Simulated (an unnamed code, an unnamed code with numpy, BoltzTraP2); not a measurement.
# Strain and the band edges of NaAgBr2 (invented, CuAu-ordered zincblende type), part 2 of 2

What does a small strain do to the gap and valleys of NaAgBr2 (invented, CuAu-ordered zincblende type)? The cell was relaxed beforehand at this level; its volume lies 0.8 % under that of the starting entry.

unnamed code; DFT PBEsol, scalar-relativistic, plane waves, PAW.

So far. Step 5 (Strained cell: uniform, -0.5 %): The pressure is 0.34 GPa.

## Step 8: Strained cell: along z, +0.5 %

A stretch along z gives the potentials and stresses for that axis.

The cell differs from the one that the last finished run ended in (a 4.523 → 4.546 Å, c 6.114 → 6.144 Å).

Input file input.yaml:

```yaml
crystal:
  lattice:
    - [4.5455768765, 0.0, 0.0]
    - [0.0, 4.5455768765, 0.0]
    - [0.0, 0.0, 6.1441997083]
  atoms:
    - { symbol: Na, position: [0.0, 0.0, 0.0] }
    - { symbol: Ag, position: [0.5, 0.5, 0.5] }
    - { symbol: Br, position: [0.0, 0.5, 0.2715235715] }
    - { symbol: Br, position: [0.5, 0.0, 0.7284764285] }
kpoints:
  mp_grid: { grid: [6, 6, 4] }
hamiltonian:
  xc: pbesol
scf:
  occupations: { method: gaussian, width: 0.01 }
  n_extra_bands: 8
output:
  forces: true
  stress: true
  eigenvalues: true
  eigenstates: { kpoints: [[0.0, 0.0, 0.0], [0.0, 0.0, 0.0]] }
  write_potential: true
  volumetric_format: npy
relax:
  adjacent_minimum: "off"
  f_tol: 0.002
  max_steps: 30
```

Started as:

```bash
$ dft run input.yaml --threads 2 --pin off --max-ram 5120MiB --backend cpu --events-out ev --progress --plain --runs-dir out
```

Numbers of over 12 decimals in the logs are rounded to 6 here.

The program printed:

```text
[...]
Crystal: 4 atoms, lattice volume = 126.953 Å³
Basis set: ecut = 420 eV, 2469 PW (Γ), exchange–correlation on 64×64×90 points (8 copies of the dense FFT grid, shifted against one another)
Bands: 29, of which v1, the nominal top of the filled ones, is band 21 counted from 1 (20 counted from 0)
Symmetry: 8 space group operations
[...]
k-point 29: bands = [... 17 lower, 0.9340, 0.9340, 1.5108, 1.5946, 8.5420, 8.5947, 8.5947, 10.1017, ... 4 higher]
--- Relaxed structure (2 steps of the walk, 2 accepted, 0 SCFs on fresh bases) ---
  F+E_penalty+E_count = -14474.52054308 eV   max|allowed force component| = 9.637e-4 eV/Å
  atoms:
    - { symbol: Na, position: [0, 0.0, 0.0] }
    - { symbol: Ag, position: [0.5, 0.5, 0.5] }
    - { symbol: Br, position: [0, 0.5, 0.271860] }
    - { symbol: Br, position: [0.5, 0.0, 0.728140] }
[key lines of the parts left out:]
SCF converged after 5 iterations
Free energy (F): -14474.520543 eV
Fermi energy:    3.587293 eV
P = ⅓ Tr σ = -0.1083 GPa (-1.083 kbar)
```

It took 7.5 s on 2 threads of Intel Xeon 6975P-C (Granite Rapids), shared host; peak memory 0.49 GiB; 15 s of CPU time.

From the run's Fermi level; bands 1 to 21 are filled. Levels at the listed points:

| k1 | k2 | k3 | band 19 (eV) | band 20 (eV) | band 21 (eV) | band 22 (eV) | band 23 (eV) | band 24 (eV) |
| --- | --- | --- | --- | --- | --- | --- | --- | --- |
| 0 | 0 | 0 | -1.07 | -1.063 | -1.063 | 1.063 | 3.559 | 4.789 |
| 0 | 0 | 0 | -1.07 | -1.063 | -1.063 | 1.063 | 3.559 | 4.789 |

## Step 9: Strained cell: along z, -0.5 %

The opposite sign, so that central differences cancel the even orders.

The cell differs from the one that the last finished run ended in (c 6.144 → 6.083 Å).

input.yaml, as its differences from that of step 8:

```diff
@@ -4,3 +4,3 @@
     - [0.0, 4.5455768765, 0.0]
-    - [0.0, 0.0, 6.1441997083]
+    - [0.0, 0.0, 6.0830633927]
   atoms:
```

The program printed:

```text
[...]
Crystal: 4 atoms, lattice volume = 125.690 Å³
Basis set: ecut = 420 eV, 2445 PW (Γ), exchange–correlation on 64×64×90 points (8 copies of the dense FFT grid, shifted against one another)
Bands: 29, of which v1, the nominal top of the filled ones, is band 21 counted from 1 (20 counted from 0)
Symmetry: 8 space group operations
[...]
k-point 29: bands = [... 17 lower, 0.9891, 0.9891, 1.5908, 1.6755, 8.6640, 8.7053, 8.7053, 10.2118, ... 4 higher]
--- Relaxed structure (2 steps of the walk, 2 accepted, 0 SCFs on fresh bases) ---
  F+E_penalty+E_count = -14474.52060546 eV   max|allowed force component| = 8.245e-4 eV/Å
  atoms:
    - { symbol: Na, position: [0, 0, 0] }
    - { symbol: Ag, position: [0.5, 0.5, 0.500000] }
    - { symbol: Br, position: [0, 0.5, 0.271248] }
    - { symbol: Br, position: [0.5, 0, 0.728752] }
[key lines of the parts left out:]
SCF converged after 5 iterations
Free energy (F): -14474.520605 eV
Fermi energy:    3.674120 eV
P = ⅓ Tr σ = 0.0960 GPa (0.960 kbar)
```

Elapsed: 7.5 s, on 2 threads; peak memory 0.49 GiB.

From the run's Fermi level; bands 1 to 21 are filled. Levels at the listed points:

| k1 | k2 | k3 | band 19 (eV) | band 20 (eV) | band 21 (eV) | band 22 (eV) | band 23 (eV) | band 24 (eV) |
| --- | --- | --- | --- | --- | --- | --- | --- | --- |
| 0 | 0 | 0 | -1.067 | -1.067 | -1.065 | 1.065 | 3.549 | 4.769 |
| 0 | 0 | 0 | -1.067 | -1.067 | -1.065 | 1.065 | 3.549 | 4.769 |

## Step 10: Deformation potentials

Levels of different cells share no zero. Differences between bands need none; single edges are taken against the potential at the nuclei and a deep semicore band.

This step: DFT PBEsol, scalar-relativistic, plane waves, PAW (unnamed code with numpy post-processing).

This step gave:

```yaml
modulus_for_uniform_scaling_voigt: 22.2 GPa
conduction_volume_potential: -2.026 eV, from the deepest semicore band
valence_volume_potential: -1.939 eV, from the deepest semicore band
longitudinal_constants: 30.4, 30.4, 20.8 GPa, along x, y and z of the run's Cartesian frame, ions relaxed
bulk_modulus: 20.8 GPa
volume_deformation_potential_of_the_gap: -0.087 eV, dE_gap/dlnV
```

Central differences at +-0.005; hydro per unit volume strain; mean over a degenerate set; potential at the nuclei: smooth potential under a Gaussian of 0.2 Å, mean over atoms; neither reference gives absolute potentials; axial rows are left out, since a level close to the edge can cross it under strain. Deformation, by row:

| strain | band | point | kx (Å⁻¹) | ky (Å⁻¹) | kz (Å⁻¹) | dE/d(strain), from the electrostatic potential at the nuclei (eV) | the same from the deepest semicore band (eV) | lowest branch less the mean (eV) | highest branch less the mean (eV) |
| --- | --- | --- | --- | --- | --- | --- | --- | --- | --- |
| hydro | conduction | Γ | 0 | 0 | 0 | -1.286 | -2.026 | - | - |
| hydro | valence | Γ | 0 | 0 | 0 | -1.2 | -1.939 | -0.007 | 0.007 |

One per cent more volume, by uniform scaling, moves the gap of 2.13 eV by -1 meV.

## Step 11: Outcome

```yaml
modulus_for_uniform_scaling_voigt: 22.2 GPa
conduction_volume_potential: -2.026 eV, from the deepest semicore band
valence_volume_potential: -1.939 eV, from the deepest semicore band
longitudinal_constants: 30.4, 30.4, 20.8 GPa, along x, y and z of the run's Cartesian frame, ions relaxed
bulk_modulus: 20.8 GPa
volume_deformation_potential_of_the_gap: -0.087 eV, dE_gap/dlnV
```

In words: The gap changes by -0.09 eV per unit of uniform volume strain; no pressure coefficient is given, since the simple scheme used here fails for monoclinic and triclinic cells, for very soft cells and where levels near the edge can cross. The gap hardly moves with uniform scaling of the cell. Differences between bands need no reference. Shifts of a single edge depend on the reference, and neither one used here is absolute. Spin–orbit coupling is left out, which can shift and split bands of the heavier elements. The structure was built on a prototype and is not known to exist; its stability against other structures was not tested.

[Launcher and loader lines and one remark on files are left out of these logs.]

[Logs are printed without paths, hosts, clocks, repeated set-up lines and the standing remarks that a program may print on its own settings, such as how far it seeks lower states.]

[Hosts, paths, dates, database ids (printed as entryN), source tags and the programs' standing remarks are cut or masked in the printed files.]
